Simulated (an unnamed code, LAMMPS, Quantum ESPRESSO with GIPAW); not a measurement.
# Melt-quench, DFT and GIPAW on a model borate glass, part 2 of 3

LAMMPS, the unnamed code and Quantum ESPRESSO with GIPAW; PBE.

So far: A classical quench; Relaxing the model.

## (3) Field gradients

Quadrupolar couplings follow from the ground-state density, with its shape near the nuclei restored by PAW, so they come from a single point.

This step: DFT, PBE, plane waves, PAW, scalar-relativistic, field gradients; PAW set soft_1, on the relaxed atoms.

The input, input.yaml:

```yaml
crystal:
  lattice:
    - [7.67465799, 0.05906899, 0.59687873]
    - [0.05906899, 8.25413039, 0.16434105]
    - [0.59687873, 0.16434105, 7.47279823]
  atoms:
    - { symbol: B, position: [0.16988417, 0.1175263, 0.40614053] }
    - { symbol: B, position: [0.56381912, 0.47499275, 0.09507492] }
[... 35 atom lines left out ...]
    - { symbol: O, position: [0.93022012, 0.80889966, 0.21355024] }
    - { symbol: O, position: [0.18272372, 0.25352035, 0.93007239] }
    - { symbol: O, position: [0.5579202, 0.05269902, 0.11954529] }
    - { symbol: O, position: [0.57188064, 0.34248264, 0.20394882] }
    - { symbol: O, position: [0.72391748, 0.62265488, 0.75542011] }
    - { symbol: O, position: [0.69589613, 0.59006938, 0.07709427] }
  symmetry: { detect: false }
kpoints:
  mp_grid: { grid: [2, 2, 2] }
scf:
  occupations: { method: fixed }
hamiltonian:
  xc: pbe
  pseudopotentials: { kind: paw, frozen_core: stored, paw: { folder: soft_1 } }
output:
  forces: true
  stress: true
  efg: { quadrupole_moments_barn: { B: 0.04059, Mg: 0.1994, O: -0.02558 } }
  write_density: true
  write_potential: true
  elf: true
  volumetric_format: npy
```

Launch:

```sh
$ dft run input.yaml --threads 4 --pin off --max-ram 14336MiB --backend cpu --events-out ev --progress --plain --runs-dir out
```

The log of the run:

```text
[... set-up, SCF cycles and energies left out ...]
--- PAW observables at the nuclei: V_zz in 10²¹ V/m², potentials from the cell's mean, atoms counted from 1 ---
  atom   1  B  V_zz =    +2.326271   η = 0.4974   by run symmetry: not_imposed   C_q = +2.2831 MHz
            electrostatic potential = -319.362727 V   contact ρ = none
  atom   2  B  V_zz =    +2.458224   η = 0.3523   by run symmetry: not_imposed   C_q = +2.4127 MHz
            electrostatic potential = -318.877777 V   contact ρ = none
  atom   3  B  V_zz =    -0.475543   η = 0.7010   by run symmetry: not_imposed   C_q = -0.4667 MHz
            electrostatic potential = -318.118870 V   contact ρ = none
  atom   4  B  V_zz =    +2.296202   η = 0.4152   by run symmetry: not_imposed   C_q = +2.2536 MHz
            electrostatic potential = -318.762634 V   contact ρ = none
  atom   5  B  V_zz =    +2.909217   η = 0.2299   by run symmetry: not_imposed   C_q = +2.8553 MHz
            electrostatic potential = -318.112186 V   contact ρ = none
  atom   6  B  V_zz =    +2.207070   η = 0.5741   by run symmetry: not_imposed   C_q = +2.1662 MHz
            electrostatic potential = -319.367360 V   contact ρ = none
  atom   7  B  V_zz =    +2.122016   η = 0.7019   by run symmetry: not_imposed   C_q = +2.0827 MHz
            electrostatic potential = -318.985249 V   contact ρ = none
  atom   8  B  V_zz =    +2.743955   η = 0.2141   by run symmetry: not_imposed   C_q = +2.6931 MHz
            electrostatic potential = -318.311823 V   contact ρ = none
  atom   9  B  V_zz =    +2.363871   η = 0.3650   by run symmetry: not_imposed   C_q = +2.3200 MHz
            electrostatic potential = -319.192837 V   contact ρ = none
  atom  10  B  V_zz =    +2.405523   η = 0.2599   by run symmetry: not_imposed   C_q = +2.3609 MHz
            electrostatic potential = -318.572390 V   contact ρ = none
  atom  11  B  V_zz =    -0.658131   η = 0.8398   by run symmetry: not_imposed   C_q = -0.6459 MHz
            electrostatic potential = -318.296848 V   contact ρ = none
  atom  12  B  V_zz =    +2.541039   η = 0.3912   by run symmetry: not_imposed   C_q = +2.4939 MHz
            electrostatic potential = -319.599048 V   contact ρ = none
  atom  13  B  V_zz =    +2.320401   η = 0.3553   by run symmetry: not_imposed   C_q = +2.2774 MHz
            electrostatic potential = -318.714956 V   contact ρ = none
  atom  14  B  V_zz =    +2.247987   η = 0.2094   by run symmetry: not_imposed   C_q = +2.2063 MHz
            electrostatic potential = -319.437220 V   contact ρ = none
  atom  15  Mg V_zz =    -3.492013   η = 0.7885   by run symmetry: not_imposed   C_q = -16.8366 MHz
            electrostatic potential = -1098.849461 V   contact ρ = none
  atom  16  Mg V_zz =    +2.775643   η = 0.3973   by run symmetry: not_imposed   C_q = +13.3827 MHz
            electrostatic potential = -1098.459420 V   contact ρ = none
  atom  17  Mg V_zz =    +2.641300   η = 0.1174   by run symmetry: not_imposed   C_q = +12.7350 MHz
            electrostatic potential = -1099.002980 V   contact ρ = none
  atom  18  Mg V_zz =    -2.198697   η = 0.4208   by run symmetry: not_imposed   C_q = -10.6010 MHz
            electrostatic potential = -1099.242427 V   contact ρ = none
  atom  19  O  V_zz =   +10.909380   η = 0.4317   by run symmetry: not_imposed   C_q = -6.7477 MHz
            electrostatic potential = -617.446040 V   contact ρ = none
  atom  20  O  V_zz =    -4.820963   η = 0.9775   by run symmetry: not_imposed   C_q = +2.9819 MHz
            electrostatic potential = -619.191230 V   contact ρ = none
  atom  21  O  V_zz =    +9.853266   η = 0.5210   by run symmetry: not_imposed   C_q = -6.0945 MHz
            electrostatic potential = -618.072925 V   contact ρ = none
  atom  22  O  V_zz =   +11.588348   η = 0.3060   by run symmetry: not_imposed   C_q = -7.1676 MHz
            electrostatic potential = -617.924217 V   contact ρ = none
  atom  23  O  V_zz =    +9.547929   η = 0.8887   by run symmetry: not_imposed   C_q = -5.9056 MHz
            electrostatic potential = -617.516467 V   contact ρ = none
  atom  24  O  V_zz =    -7.563054   η = 0.9348   by run symmetry: not_imposed   C_q = +4.6779 MHz
            electrostatic potential = -619.119337 V   contact ρ = none
  atom  25  O  V_zz =   +12.173068   η = 0.4489   by run symmetry: not_imposed   C_q = -7.5293 MHz
[...]
atom  26  O  V_zz =   +11.275706   η = 0.1730   by run symmetry: not_imposed   C_q = -6.9743 MHz
[...]
atom  27  O  V_zz =    -7.720856   η = 0.5305   by run symmetry: not_imposed   C_q = +4.7755 MHz
[...]
atom  28  O  V_zz =   +10.504668   η = 0.4883   by run symmetry: not_imposed   C_q = -6.4974 MHz
[...]
atom  29  O  V_zz =   +11.045779   η = 0.2662   by run symmetry: not_imposed   C_q = -6.8321 MHz
[...]
atom  30  O  V_zz =    +8.290882   η = 0.9829   by run symmetry: not_imposed   C_q = -5.1281 MHz
[...]
atom  31  O  V_zz =    +5.808192   η = 0.4578   by run symmetry: not_imposed   C_q = -3.5925 MHz
[...]
atom  32  O  V_zz =    +9.949164   η = 0.9974   by run symmetry: not_imposed   C_q = -6.1538 MHz
[...]
atom  33  O  V_zz =   +12.026785   η = 0.4836   by run symmetry: not_imposed   C_q = -7.4388 MHz
[...]
atom  34  O  V_zz =    -7.785374   η = 0.6011   by run symmetry: not_imposed   C_q = +4.8154 MHz
[...]
atom  35  O  V_zz =   +10.224046   η = 0.5427   by run symmetry: not_imposed   C_q = -6.3238 MHz
[...]
atom  36  O  V_zz =    -6.839482   η = 0.7775   by run symmetry: not_imposed   C_q = +4.2304 MHz
            electrostatic potential = -618.131834 V   contact ρ = none
  atom  37  O  V_zz =   +10.168421   η = 0.8334   by run symmetry: not_imposed   C_q = -6.2894 MHz
            electrostatic potential = -617.687224 V   contact ρ = none
  atom  38  O  V_zz =    -9.049223   η = 0.9256   by run symmetry: not_imposed   C_q = +5.5971 MHz
            electrostatic potential = -617.214561 V   contact ρ = none
  atom  39  O  V_zz =   +10.886586   η = 0.4400   by run symmetry: not_imposed   C_q = -6.7336 MHz
            electrostatic potential = -618.431155 V   contact ρ = none
  atom  40  O  V_zz =   +11.731883   η = 0.3409   by run symmetry: not_imposed   C_q = -7.2564 MHz
            electrostatic potential = -618.741253 V   contact ρ = none
  atom  41  O  V_zz =   +11.120262   η = 0.5196   by run symmetry: not_imposed   C_q = -6.8781 MHz
            electrostatic potential = -618.262269 V   contact ρ = none
  atom  42  O  V_zz =    +9.088840   η = 0.3191   by run symmetry: not_imposed   C_q = -5.6216 MHz
            electrostatic potential = -617.738415 V   contact ρ = none
  atom  43  O  V_zz =    +8.067036   η = 0.5775   by run symmetry: not_imposed   C_q = -4.9896 MHz
            electrostatic potential = -617.884217 V   contact ρ = none
--- Band table (eV; the first three rows and the last of 8) ---
[...]
```

Wall time 20 s (4 threads of Arm Neoverse V2, shared host); peak memory 1.8 GiB.

The largest coupling is 16.8 MHz, on Mg15 (Mg[5]).

## (4) The SCF step for GIPAW

gipaw.x reads the ground state of pw.x, so the SCF is repeated there with files that carry the core reconstruction and a tight threshold. One k-point at (¼, ¼, ¼) stands for the zone, which converges faster than Γ at the same cost.

A patched development version of Quantum ESPRESSO. The PAW files were made with ld1.x from the pslibrary 1.0.0 recipes, with GIPAW reconstruction switched on.

The input, scf.in:

```
&control
  calculation = 'scf'
  prefix = 'x'
  outdir = './tmp/'
  pseudo_dir = './'
/
&system
  ibrav = 0
  nat = 43
  ntyp = 3
  ecutwfc = 60
  ecutrho = 390
  nbnd = 116
  nosym = .true.
/
&electrons
  conv_thr = 1.0d-09
  mixing_beta = 0.7
  electron_maxstep = 100
/
ATOMIC_SPECIES
  B 10.810 B.pbe-n-kjpaw_psl.1.0.0-gipaw.UPF
  Mg 24.305 Mg.pbe-spnl-kjpaw_psl.1.0.0-gipaw.UPF
  O 15.999 O.pbe-n-kjpaw_psl.1.0.0-gipaw.UPF
CELL_PARAMETERS angstrom
  7.67465799 0.05906899 0.59687873
  0.05906899 8.25413039 0.16434105
  0.59687873 0.16434105 7.47279823
ATOMIC_POSITIONS crystal
  B 0.16988417 0.11752630 0.40614053
  B 0.56381912 0.47499275 0.09507492
  B 0.51403357 0.17196200 0.25243938
  B 0.92650303 0.89291056 0.04444519
  B 0.13154936 0.65644927 0.77006302
  B 0.03133681 0.20316825 1.03648941
  B 0.25655650 0.53485579 0.05864513
  B 0.95649305 0.90135472 0.36223084
  B 0.38200456 0.75338666 0.56209947
  B 0.63963237 0.96834610 0.46623570
  B 0.70946167 0.72235960 0.92275361
  B 0.33324228 0.20951886 0.81517309
  B 0.86177216 0.56286817 0.63454257
  B 0.51400526 0.98525056 0.96992690
  Mg 0.54320415 0.49106975 0.66586492
  Mg 0.93035581 0.54872493 0.17961440
  Mg 0.24894950 0.40903622 0.46614834
  Mg 0.83896165 0.25981690 0.40583546
  O 0.13556804 0.58769426 0.94137326
  O 0.05773386 0.22029411 0.50346730
  O 0.24170398 0.78004145 0.70117398
  O 0.97667905 0.04694072 1.01646751
  O 0.43129709 0.50308753 -0.01601048
  O 0.93640492 0.30413415 0.15229821
  O 0.56089964 0.82753569 0.92970323
  O 0.33075798 0.18289647 0.33614730
  O 0.41060325 0.60380761 0.49726652
  O 0.81245186 0.92268944 0.49267269
  O 0.42850917 0.07236936 0.84851096
  O 0.63135404 0.12504170 0.39610493
  O 0.18681759 0.52206965 0.23357232
  O 0.87555576 0.80567916 0.91178941
  O 0.49423607 0.88029875 0.50950434
  O 0.38773082 0.31096139 0.67038572
  O 0.03723180 0.57751500 0.65153787
  O 0.80624099 0.48125294 0.49755479
  O 0.12010376 0.96324830 0.35885514
  O 0.93022012 0.80889966 0.21355024
  O 0.18272372 0.25352035 0.93007239
  O 0.55792020 0.05269902 0.11954529
  O 0.57188064 0.34248264 0.20394882
  O 0.72391748 0.62265488 0.75542011
  O 0.69589613 0.59006938 0.07709427
K_POINTS crystal
  1
  0.25 0.25 0.25 1
```

Launch:

```sh
$ mpirun -np 4 pw.x -in scf.in > scf.out
```

The log of the run:

```text
bravais-lattice index     =            0
     lattice parameter (alat)  =      14.5472  a.u.
     unit-cell volume          =    3173.2128 (a.u.)^3
     number of atoms/cell      =           43
     number of atomic types    =            3
     number of electrons       =       232.00
     number of Kohn-Sham states=          116
     kinetic-energy cutoff     =      60.0000  Ry
     charge density cutoff     =     390.0000  Ry
     scf convergence threshold =      1.0E-09
     mixing beta               =       0.7000
     number of iterations used =            8  plain     mixing
     Exchange-correlation= SLA-PW-PBX-PBC
                           (   1   4   3   4   0   0   0)
[...]
B                 3.00    10.81000     B ( 1.00)
     Mg               10.00    24.30500     Mg( 1.00)
     O                 6.00    15.99900     O ( 1.00)

     No symmetry found
[...]
number of k points=     1
[...]
Dense  grid:   412681 G-vectors     FFT dimensions: (  96, 100,  90)

     Smooth grid:   199161 G-vectors     FFT dimensions: (  72,  80,  72)

     Check: negative core charge=   -0.000008

     Initial potential from superposition of free atoms

     starting charge     231.9923, renormalised to     232.0000
     Starting wfcs are  176 randomized atomic wfcs

     Self-consistent Calculation

     iteration #  1     ecut=    60.00 Ry     beta= 0.70
     Davidson diagonalization with overlap
     ethr =  1.00E-02,  avg # of iterations =  2.0

     negative rho (up, down):  9.220E-05 0.000E+00

     total energy              =   -1765.92888437 Ry
     estimated scf accuracy    <       9.52001647 Ry

     iteration #  2     ecut=    60.00 Ry     beta= 0.70
     Davidson diagonalization with overlap
     ethr =  4.10E-03,  avg # of iterations = 11.0

     negative rho (up, down):  7.808E-04 0.000E+00

     total energy              =   -1770.46851668 Ry
     estimated scf accuracy    <       2.71993620 Ry

     iteration #  3     ecut=    60.00 Ry     beta= 0.70
     Davidson diagonalization with overlap
     ethr =  1.17E-03,  avg # of iterations =  3.0

     negative rho (up, down):  4.637E-04 0.000E+00

     total energy              =   -1771.01164140 Ry
     estimated scf accuracy    <       0.81437246 Ry

     iteration #  4     ecut=    60.00 Ry     beta= 0.70
     Davidson diagonalization with overlap
     ethr =  3.51E-04,  avg # of iterations =  6.0

     negative rho (up, down):  4.341E-04 0.000E+00

     total energy              =   -1771.49795531 Ry
     estimated scf accuracy    <       0.12606537 Ry

     iteration #  5     ecut=    60.00 Ry     beta= 0.70
     Davidson diagonalization with overlap
     ethr =  5.43E-05,  avg # of iterations =  8.0

     negative rho (up, down):  1.791E-04 0.000E+00

     total energy              =   -1771.52348643 Ry
     estimated scf accuracy    <       0.30156150 Ry

     iteration #  6     ecut=    60.00 Ry     beta= 0.70
     Davidson diagonalization with overlap
     ethr =  5.43E-05,  avg # of iterations =  5.0

     negative rho (up, down):  2.486E-04 0.000E+00

     total energy              =   -1771.52420851 Ry
     estimated scf accuracy    <       0.06719347 Ry

[...]
total energy              =   -1771.57588532 Ry
[...]
iteration # 26     ecut=    60.00 Ry     beta= 0.70
     Davidson diagonalization with overlap
     ethr =  2.32E-11,  avg # of iterations =  1.0

     negative rho (up, down):  4.835E-04 0.000E+00

     total energy              =   -1771.57588530 Ry
     estimated scf accuracy    <       0.00000005 Ry

     iteration # 27     ecut=    60.00 Ry     beta= 0.70
     Davidson diagonalization with overlap
     ethr =  2.12E-11,  avg # of iterations =  2.0

     negative rho (up, down):  4.835E-04 0.000E+00

     total energy              =   -1771.57588530 Ry
     estimated scf accuracy    <          9.7E-09 Ry

     iteration # 28     ecut=    60.00 Ry     beta= 0.70
     Davidson diagonalization with overlap
     ethr =  4.17E-12,  avg # of iterations =  6.0

     negative rho (up, down):  4.835E-04 0.000E+00

     End of self-consistent calculation
     [one-electron energies left out]

!    total energy              =   -1771.57588531 Ry
     total all-electron energy =     -6065.179972 Ry
     estimated scf accuracy    <          5.0E-10 Ry

     The total energy is the sum of the following terms:
     one-electron contribution =   -1001.33497321 Ry
     hartree contribution      =     600.20371027 Ry
     xc contribution           =    -300.85124020 Ry
     ewald contribution        =    -697.43316815 Ry
     one-center paw contrib.   =    -372.16021402 Ry

     convergence has been achieved in  28 iterations
[...]
JOB DONE.
```

(Part 2 of 3 ends here.)

[Banner, clock, file and message-heading lines were taken out of the pw.x and gipaw.x logs.]

[Logs are printed without paths, hosts, clocks, repeated set-up lines and the standing remarks that a program may print on its own settings, such as how far it seeks lower states.]

[Hosts, paths, dates, database ids (printed as entryN), source tags and the programs' standing remarks are cut or masked in the printed files.]

[Where a shifted k mesh is named, it is that of the shielding runs; field gradients and relaxations by the unnamed code can have run on the unshifted mesh.]

[This study's Quantum ESPRESSO runs used a patched development version (8.0dev).]
